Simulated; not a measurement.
# Honeycomb GeSe monolayer in a perpendicular field, part 2 of 2

What dipole does a perpendicular field induce in the honeycomb GeSe monolayer, and does the gap follow? A positive field points along +c.

Plane-wave DFT, PBE-D3(BJ), built-in PAW (set soft_1); PAW set soft_1.

So far. Step 2 (Relaxing the slab): The lattice constant a goes from 3.670 to 3.628 Å.

## Step 3: Atoms held, field 0

A sawtooth potential applies the field, turning back in the middle of the vacuum. With the dipole correction the typed value is the field outside the slab. The induced dipole is small, so the SCF threshold is tight.

The cell differs from the one that the last finished run ended in (c 33.950 → 19.455 Å).

input.yaml reads:

```yaml
crystal:
  lattice:
    - [3.6280685992, 0.0, 0.0]
    - [-1.8140342996, 3.1419995736, 0.0]
    - [0.0, 0.0, 19.4554679606]
  atoms:
    - { symbol: Se, position: [0.6666666667, 0.3333333333, 0.4625948869] }
    - { symbol: Ge, position: [0.3333333333, 0.6666666667, 0.5374051131] }
kpoints:
  mp_grid: { grid: [18, 18, 1] }
  band_path:
    path: [[0, 0, 0], [0.5, 0, 0], [0.33333333, 0.33333333, 0], [0, 0, 0]]
    npoints: 16
hamiltonian:
  xc: pbe
  dispersion: d3bj
  pseudopotentials: { kind: paw, paw: { folder: soft_1 } }
scf:
  occupations: { method: fermi_dirac, width: 0.02585 }
  convergence: { dr2_threshold: 1.0e-10 }
efield:
  axis: 3
  dipole_correction: true
  ramp_position: 0.97
  ramp_width: 0.06
  amplitude: 0
output:
  dos: { projected: true, e_range: [-6, 5] }
  write_potential: true
  write_density: true
  volumetric_format: npy
  elf: true
```

The run is started by

```
dft run input.yaml --threads 2 --pin off --max-ram 3072MiB --backend cpu --events-out ev --progress --plain --runs-dir out
```

Numbers of over 12 decimals in the logs are rounded to 6 here.

Output:

```text
[...]
Crystal: 2 atoms, lattice volume = 221.780 Å³
Basis set: ecut = 420 eV, 4277 PW (Γ)
Bands: 19, of which v1, the nominal top of the filled ones, is band 15 counted from 1 (14 counted from 0)
Symmetry: 6 space group operations
[...]
k-points: 37 of 324 (time reversal used)
[...]
SCF iter   1: F=—  HF=-9764.936948 eV  |F-HF|=—  |Δ(HF+E_count)|=         —  Δρ=1.28e-2  dr2=5.46e-1  ethr=1.80e-3  p=-0.000 e·Å  D=-7.89e-7 V/Å  ΔV_dip=0.00 eV  dr2_dipole=2.97e-2  V_vac-E_F(+/−)=5.28/5.28 eV  ⟨swp⟩=1.0  Hψ=5001  notcnv=0
efield: sawtooth ramp at fractional position 0.9700 (set: `efield.ramp_position`, or a place that a band, a saddle search or an elastic batch's reference lends), width 0.0600; the density the first Hamiltonian is built on has a dipole p = -0.000 e·Å; the dipole correction subtracts the counter field D = -7.89e-7 V/Å, which shifts the + side's vacuum level by +0.00 eV against the − side's; the planar-averaged density in the ramp window peaks in size at 7.3e-6 e/Å³
[...]
SCF iter   2: F=—  HF=-9765.078945 eV  |F-HF|=—  |Δ(HF+E_count)|=   1.42e-1  Δρ=1.12e-2  dr2=1.72e0  ethr=1.80e-3  p=0.135 e·Å  D=1.10e-1 V/Å  ΔV_dip=-2.14 eV  dr2_dipole=3.36e-1  V_vac-E_F(+/−)=3.62/5.76 eV  ⟨swp⟩=3.6  Hψ=2015  notcnv=0  recentre
[...]
SCF iter  10: F=-9764.836912 eV  HF=-9764.836912 eV  |F-HF|=6.18e-11  |Δ(HF+E_count)|=   1.18e-9  Δρ=1.92e-7  dr2=6.67e-11  ethr=1.00e-12  p=0.026 e·Å  D=2.16e-2 V/Å  ΔV_dip=-0.42 eV  dr2_dipole=2.55e-12  V_vac-E_F(+/−)=4.45/4.87 eV  ⟨swp⟩=2.1  Hψ=2539  notcnv=0
SCF 1 converged in 10 iterations: F = -9764.836912 eV  dr2 = 6.67e-11
[...]
NSCF: frozen V_eff on 49 k-points
efield: sawtooth ramp at fractional position 0.9700 (kept from the solve that this one continues, or follows in the run), width 0.0600; the density the first Hamiltonian is built on has a dipole p = 0.026 e·Å; the dipole correction subtracts the counter field D = 2.16e-2 V/Å, which shifts the + side's vacuum level by -0.42 eV against the − side's; the planar-averaged density in the ramp window peaks in size at 7.3e-6 e/Å³
WARN: The output density's exchange-correlation potential varies sharply where the density is thin. Do not read a vacuum level from v_tot or v_xc, or from such a field of the output density. On a cell that repeats whose density bears no net charge and no dipole along the vacuum's axis use v_es (v_loc + v_h of the components); under efield.dipole_correction with no amplitude use v_es + v_field, which holds any externa [...]
SCF converged after 10 iterations
Free energy (F): -9764.836912 eV
[...]
Internal energy: -9764.836912 eV  (E = F + TS)
E sigma→0 (E₀):  -9764.836912 eV
Fermi energy:    -1.888595 eV
Dipole field:    D = 0.021605 V/Å  (p = 0.026480 e·Å, saw-weighted, corrected)
Work function:   Φ+ = 4.4545 eV   Φ− = 4.8748 eV
Levels:          The Fermi level and band energies are counted from a zero that moves with the ramp; work functions are not
[...]
--- Band table (eV; the first three rows and the last of 37) ---
  k-point 0: bands = [... 11 lower, -9.4323, -3.3566, -3.0276, -3.0276, -0.3736, 1.6946, 1.6946, 2.2564]
  k-point 1: bands = [... 11 lower, -9.4196, -3.4733, -3.2058, -3.0913, -0.1330, 1.5559, 1.7526, 2.3144]
  k-point 2: bands = [... 11 lower, -9.3881, -4.0916, -3.2634, -3.2144, 0.1898, 1.3780, 1.8964, 2.4870]
  k-point 36: bands = [... 11 lower, -10.2274, -6.7294, -5.1193, -3.9655, -0.5383, 1.5524, 2.2978, 5.5580]
```

Run time: 7.5 s. Hardware: 2 threads of Intel Xeon Platinum 8559C (Emerald Rapids), shared host; peak memory 0.69 GiB.

The column dr2 measures how far the density is from self-consistency, as an energy; F and HF (Harris–Foulkes) agree once it is small.

This step gave:

```yaml
dipole_along_the_normal: 0.02648 e·Å
gap_along_the_path: 2.284 eV
smallest_direct_gap_along_the_path: 2.550 eV
step_between_the_vacuum_levels: -0.4204 eV
ionisation_energy_upper_face: 5.593 eV
electron_affinity_upper_face: 3.309 eV
ionisation_energy_lower_face: 6.014 eV
gap_the_smaller_of_path_and_mesh: 2.284 eV
```

Running mean over a fixed 2.7 Å (it still follows the layers) of the planar mean; the ramp of the sawtooth is left out. Table of electron's electrostatic potential energy less the Fermi level by z:

z (Å), electron's electrostatic potential energy less the Fermi level (eV) and a bar from the least value:
```
      3.0       4.87 ##############################
      3.5       4.87 ##############################
      4.0       4.87 ##############################
      4.5       4.87 ##############################
      5.0       4.87 ##############################
      5.5       4.86 ##############################
      6.0       4.83 ##############################
      6.5       4.68 #############################
      7.0       4.02 ###########################
      7.5       2.75 #######################
      8.0       1.32 ##################
      8.5      -0.48 ############
      9.0      -2.28 #####
      9.5      -3.73 
     10.0      -3.84 
     10.5      -2.95 ###
     11.0      -1.47 ########
     11.5       0.31 ##############
     12.0       2.09 ####################
     12.5       3.56 #########################
     13.0       4.21 ############################
     13.5       4.39 ############################
     14.0       4.44 ############################
     14.5       4.45 #############################
     15.0       4.45 #############################
     15.5       4.45 #############################
     16.0       4.45 #############################
     16.5       4.45 #############################
```

The density of states has structure finer than the step of the table below, so its rows give means over 0.2 eV, whole bins alone (the curve runs from -6 to 3.13 eV). Peaks (eV: height): -4.18: 6.12, -3.33: 3.83, -2.03: 5.25, -1.23: 10.5, 1.75: 4.33, 1.99: 3.50.

Density of states against energy, zero at the Fermi level of the run, which the smearing sets inside the gap; means over each step:

energy (eV), density of states (states/eV a cell) and a bar:
```
     -5.0        0.0 
     -4.8        0.3 ##
     -4.6        0.5 ####
     -4.4        0.6 #####
     -4.2        4.2 ##############################
     -4.0        1.8 #############
     -3.8        0.7 #####
     -3.6        1.2 ########
     -3.4        2.2 ################
     -3.2        1.3 ##########
     -3.0        1.0 #######
     -2.8        1.2 ########
     -2.6        1.3 ##########
     -2.4        0.9 ######
     -2.2        0.9 #######
     -2.0        3.1 #######################
     -1.8        2.0 ##############
     -1.6        1.8 #############
     -1.4        2.3 ################
     -1.2        3.4 ########################
     -1.0        0.0 
     -0.8        0.0 
     -0.6        0.0 
     -0.4        0.0 
     -0.2        0.0 
      0.0        0.0 
      0.2        0.0 
      0.4        0.0 
      0.6        0.0 
      0.8        0.0 
      1.0        0.0 
      1.2        0.7 #####
      1.4        1.9 ##############
      1.6        2.3 ################
      1.8        2.8 ####################
      2.0        1.9 ##############
      2.2        0.4 ###
      2.4        0.0 
      2.6        0.1 #
      2.8        0.8 ######
      3.0        2.1 ###############
```

Projected DOS per atom over height of the atomic layer and energy from the Fermi level. Layers: Se Ge from below.

Ten even steps from '0' (0.00 states/eV) to '9' (1.75 states/eV), each cell a mean:
```
26
00
23
58
24
00
00
00
00
00
75
64
65
41
41
62
31
95
11
00
00
00
```
Columns: height of the atomic layer (Å) from 9 to 10.5; rows upwards: energy from the Fermi level (eV) from -5.96 to 3.13.

Electronic bands along the path, in eV, zero at the Fermi level of the run, which the smearing sets inside the gap:

| point | band 12 | band 13 | band 14 | band 15 | band 16 | band 17 | band 18 | band 19 |
| --- | --- | --- | --- | --- | --- | --- | --- | --- |
| Γ | -7.54 | -1.47 | -1.14 | -1.14 | 1.51 | 3.58 | 3.58 | 4.14 |
| halfway | -7.52 | -3.84 | -2.00 | -1.25 | 1.39 | 3.64 | 4.09 | 5.02 |
| M | -8.42 | -4.08 | -2.61 | -2.17 | 1.36 | 2.65 | 4.03 | 5.66 |
| halfway | -8.36 | -4.29 | -3.31 | -2.04 | 1.76 | 3.36 | 3.46 | 6.25 |
| K | -8.34 | -4.84 | -3.23 | -2.08 | 1.35 | 3.44 | 4.19 | 7.45 |
| halfway | -7.59 | -3.86 | -2.87 | -1.22 | 2.03 | 3.24 | 4.01 | 5.38 |
| Γ | -7.54 | -1.47 | -1.14 | -1.14 | 1.51 | 3.58 | 3.58 | 4.14 |

The electronic bands as a text plot (rows in eV, shown from -8.4 to 4.1 only):

```
    3.9 |+ +++++++++++++++++++++++   ++            ++++++++++++ +
    3.4 |++++++++   ++++          +++++++++++       +++++++++++++
    2.8 |               ++++++++++           +++++++
    2.3 |    ++                                       +++++++
    1.8 | +++  ++++            +++++++       +++++++++       +++
    1.3 |+         ++++++++++++       +++++++                   +
    0.7 |
    0.2 |
   -0.3 |
   -0.8 |
   -1.4 |***************                        *****************
   -1.9 |  **   *****   *****  *****************         *   **
   -2.4 |    **      **********                       *** ***
   -2.9 |      *               ***                  **   *
   -3.4 |       ***               ************** ***  ***
   -4.0 |          ***   **********            *******
   -4.5 |             ***          ****     ***
   -5.0 |                              *****
   -5.5 |
   -6.1 |
   -6.6 |
   -7.1 |
   -7.6 |***************                         ****************
   -8.2 |               *************************
         Γ                   M           K                      Γ
```

Valence density in the ca plane at fractional y = 0.333, with atoms of Se within 0.2 Å of it. It is the smooth field of the valence electrons, not physical close to the nuclei.

Ten steps, logarithmic in the rise over the least value, from '0' (0 e/Å³) to '9' (39 e/Å³), each cell a mean:
```
00000000000000000011221100000000000000000000
00000000000000000124642100000000000000000000
00000000000000000127973100000000000000000000
00000000000000000126863100000000000000000000
00000000000000000012332100000000000000000000
00000000000000000001111100000000000000000000
00000000000000000000000110000000000000000000
00000000000000000000000111000000000000000000
00000000000000000000011100000000000000000000
```
Columns run along c (16.0 Å, from fractional 0.09 to 0.91 of the cell), rows up along a (3.6 Å). Atoms in or near the plane, at fractional coordinates: Se at (0.46, 0.67).

Electrostatic potential energy in the ca plane at fractional y = 0.333, with atoms of Se within 0.2 Å of it. With pseudopotentials it is smooth inside the atoms' cores, unlike the true potential.

Ten even steps from '0' (-15 eV) to '9' (3 eV), each cell a mean:
```
99999999999999999862124677899999999999999999
99999999999999999710300588999999999999999999
99999999999999998506960388999999999999999999
99999999999999999603840488999999999999999999
99999999999999999730002678899999999999999999
99999999999999999975456667889999999999999999
99999999999999999998876545789999999999999999
99999999999999999999876434689999999999999999
99999999999999999987776556789999999999999999
```
Columns run along c (16.0 Å, from fractional 0.09 to 0.91 of the cell; values clipped at the 3rd and 97th percentile), rows up along a (3.6 Å). Atoms in or near the plane, at fractional coordinates: Se at (0.46, 0.67).

ELF in the ca plane at fractional y = 0.333, with atoms of Se within 0.2 Å of it. It is the smooth field of the valence electrons, not physical close to the nuclei.

Ten even steps from '0' (0.00) to '9' (0.87), each cell a mean:
```
00000000000000136888887643321100000000000000
00000000000001368998678631000000000000000000
00000000000001469995137641000000000000000000
00000000000001368996357641000000000000000000
00000000000000257998888642211000000000000000
00000000000000024677776544543210000000000000
00000000000000000123344446776420000000000000
00000000000000000001123346787521000000000000
00000000000000001345655445665310000000000000
```
Columns run along c (16.0 Å, from fractional 0.09 to 0.91 of the cell), rows up along a (3.6 Å). Atoms in or near the plane, at fractional coordinates: Se at (0.46, 0.67).

The gap is 2.28 eV, with the valence edge 5.59 eV and the conduction edge 3.31 eV under the upper vacuum level.

## Step 4: Single point, field 0.1 V/Å

input.yaml, as its differences from that of step 3:

```diff
@@ -23,7 +23,6 @@
   dipole_correction: true
-  ramp_position: 0.97
-  ramp_width: 0.06
-  amplitude: 0
+  ramp_position: 0.9229
+  ramp_width: 0.1542
+  amplitude: 0.1
 output:
-  dos: { projected: true, e_range: [-6, 5] }
   write_potential: true
@@ -31,2 +30 @@
   volumetric_format: npy
-  elf: true
```

Output:

```text
[...]
Crystal: 2 atoms, lattice volume = 221.780 Å³
Basis set: ecut = 420 eV, 4277 PW (Γ)
Bands: 19, of which v1, the nominal top of the filled ones, is band 15 counted from 1 (14 counted from 0)
Symmetry: 6 space group operations
[...]
k-points: 37 of 324 (time reversal used)
[...]
--- Band table (eV; the first three rows and the last of 37) ---
  k-point 0: bands = [... 11 lower, -9.4235, -3.3491, -3.0216, -3.0216, -0.3558, 1.7035, 1.7035, 2.3030]
  k-point 1: bands = [... 11 lower, -9.4109, -3.4704, -3.1946, -3.0853, -0.1145, 1.5604, 1.7616, 2.3704]
  k-point 2: bands = [... 11 lower, -9.3793, -4.0884, -3.2574, -3.2028, 0.2096, 1.3818, 1.9055, 2.5330]
  k-point 36: bands = [... 11 lower, -10.2192, -6.7232, -5.1172, -3.9538, -0.5275, 1.5665, 2.3124, 5.5672]
[key lines of the parts left out:]
SCF converged after 10 iterations
Free energy (F): -9764.840821 eV
Fermi energy:    -1.878782 eV
Dipole field:    D = 0.042167 V/Å  (p = 0.051681 e·Å, saw-weighted, corrected)
```

Elapsed: 6.9 s, on 2 threads; peak memory 0.6 GiB.

The dipole is 0.0517 e·Å, 0.0252 e·Å from its value without field, and the gap 2.290 eV.

## Step 5: Single point, field -0.1 V/Å

input.yaml, as its differences from that of step 4:

```diff
@@ -25,3 +25,3 @@
   ramp_width: 0.1542
-  amplitude: 0.1
+  amplitude: -0.1
 output:
```

Output:

```text
[...]
Crystal: 2 atoms, lattice volume = 221.780 Å³
Basis set: ecut = 420 eV, 4277 PW (Γ)
Bands: 19, of which v1, the nominal top of the filled ones, is band 15 counted from 1 (14 counted from 0)
Symmetry: 6 space group operations
[...]
k-points: 37 of 324 (time reversal used)
[...]
--- Band table (eV; the first three rows and the last of 37) ---
  k-point 0: bands = [... 11 lower, -9.4423, -3.3658, -3.0349, -3.0349, -0.3940, 1.6843, 1.6843, 1.9863]
  k-point 1: bands = [... 11 lower, -9.4297, -3.4778, -3.2186, -3.0987, -0.1544, 1.5484, 1.7423, 2.0436]
  k-point 2: bands = [... 11 lower, -9.3982, -4.0964, -3.2709, -3.2274, 0.1671, 1.3678, 1.8859, 2.2187]
  k-point 36: bands = [... 11 lower, -10.2370, -6.7369, -5.1228, -3.9784, -0.5504, 1.5368, 2.2813, 5.5338]
[key lines of the parts left out:]
SCF converged after 10 iterations
Free energy (F): -9764.835526 eV
Fermi energy:    -1.899826 eV
Dipole field:    D = 0.001010 V/Å  (p = 0.001238 e·Å, saw-weighted, corrected)
```

Elapsed: 7.1 s, on 2 threads; peak memory 0.61 GiB.

The dipole is 0.00124 e·Å, -0.0252 e·Å from its value without field, and the gap 2.279 eV.

## Step 6: Response, atoms held

This step: plane-wave DFT, PBE-D3(BJ), built-in PAW (set soft_1); response to a field along the normal, atoms held; PAW set soft_1.

The dipoles give the slope, and the difference of two potentials shows where the field is screened.

Numbers from this step:

| Item | Value |
| --- | --- |
| equivalent conductor thickness p/(ε₀AE) | 4.004 Å |
| distance between the outer atoms | 1.455 Å |

Dipole of the cell against applied field:

| applied field (V/Å) | dipole of the cell (e·Å) |
| --- | --- |
| -0.1000 | 0.00124 |
| 0.0000 | 0.0265 |
| 0.1000 | 0.0517 |

Local field over the applied field, running mean. From the potentials at -0.1 and 0.1 V/Å; running mean over 2.5 Å. Table of local field over applied field by z:

z (Å), local field over applied field and a bar:
```
      4.5      0.998 ##############################
      5.0      0.995 ##############################
      5.5      0.985 ##############################
      6.0      0.960 #############################
      6.5      0.903 ###########################
      7.0      0.790 #######################
      7.5      0.629 ##################
      8.0      0.447 #############
      8.5      0.268 #######
      9.0      0.126 ###
      9.5      0.051 
     10.0      0.043 
     10.5      0.102 ##
     11.0      0.231 ######
     11.5      0.396 ###########
     12.0      0.569 #################
     12.5      0.736 ######################
     13.0      0.865 ##########################
     13.5      0.940 ############################
     14.0      0.975 #############################
     14.5      0.990 ##############################
     15.0      0.996 ##############################
```

Electrons, planar mean, per unit field. Induced electron density against z:

| z (Å) | induced electron density (e/Å³ per V/Å) |
| --- | --- |
| 4.04 | 2.7e-6 |
| 4.32 | 5.2e-6 |
| 4.61 | 9.8e-6 |
| 4.90 | 1.9e-5 |
| 5.33 | 4.8e-5 |
| 5.62 | 8.7e-5 |
| 5.91 | 1.6e-4 |
| 6.20 | 2.8e-4 |
| 6.49 | 4.8e-4 |
| 6.77 | 8.1e-4 |
| 7.06 | 0.00134 |
| 7.35 | 0.00209 |
| 7.78 | 0.00331 |
| 8.07 | 0.00347 |
| 8.36 | 0.00252 |
| 8.65 | 0.00151 |
| 8.94 | 0.00118 |
| 9.22 | 7.6e-4 |
| 9.51 | 3.1e-4 |
| 9.94 | -5.4e-4 |
| 10.23 | -6.4e-4 |
| 10.52 | -8.5e-4 |
| 10.81 | -5.4e-4 |
| 11.10 | -0.00168 |
| 11.39 | -0.00302 |
| 11.67 | -0.00335 |
| 12.11 | -0.00256 |
| 12.39 | -0.00181 |
| 12.68 | -0.00120 |
| 12.97 | -7.6e-4 |
| 13.26 | -4.7e-4 |
| 13.55 | -2.8e-4 |
| 13.84 | -1.7e-4 |
| 14.12 | -9.6e-5 |
| 14.56 | -4.1e-5 |
| 14.84 | -2.3e-5 |
| 15.13 | -1.2e-5 |
| 15.42 | -6.7e-6 |

The smaller of the gaps on the path and on the k-mesh, counted as 0 under 0.03 eV. The gap by applied field:

| applied field (V/Å) | gap (eV) |
| --- | --- |
| -0.1000 | 2.28 |
| 0.0000 | 2.28 |
| 0.1000 | 2.29 |

By hand: between -0.1 and 0.1 V/Å the dipole changes by 0.05044 e·Å, a slope of 0.2522 e·Å²/V. A perfect conductor of thickness t has p = ε₀AEt, so t = 180.95 × 0.2522 / 11.399 = 4.00 Å (e/ε₀ = 180.95 V·Å, A in Å²).

The induced dipole is that of a conductor 4.00 Å thick.

## Step 7: Results

```yaml
gap_without_field: 2.28 eV
ionisation_energy_upper_face: 5.59 eV
electron_affinity_upper_face: 3.31 eV
step_between_the_vacuum_levels: -0.420 eV
equivalent_conductor_thickness_atoms_held: 4.00 Å
```

The induced dipole equals that of a perfect conductor 4.00 Å thick, while the outer atoms lie 1.46 Å apart; an out-of-plane ε follows only once a thickness t is chosen, by 1 − 1/ε = 4.00 Å / t. The two faces differ: the vacuum level above lies 0.42 eV lower than the one below. The gap stays within 0.01 eV of 2.28 eV over the fields run, up to 0.1 V/Å in size. Semilocal functionals give gaps that are too small, and excitons are not included. Spin-orbit coupling is left out.

[Logs are printed without paths, hosts, clocks, repeated set-up lines and the standing remarks that a program may print on its own settings, such as how far it seeks lower states.]

[Hosts, paths, dates, database ids (printed as entryN), source tags and the programs' standing remarks are cut or masked in the printed files.]

[Maps of the electrostatic potential energy from the program leave out the sawtooth potential of an applied field or a dipole correction, so their vacuum need not be flat; planar profiles and work functions include it.]

[The density of states shown here was stored with 400 of the rows of the run's finer table, so its peaks can read low, often by over a quarter, or be missed, and its means over a window can be off by a tenth or more.]
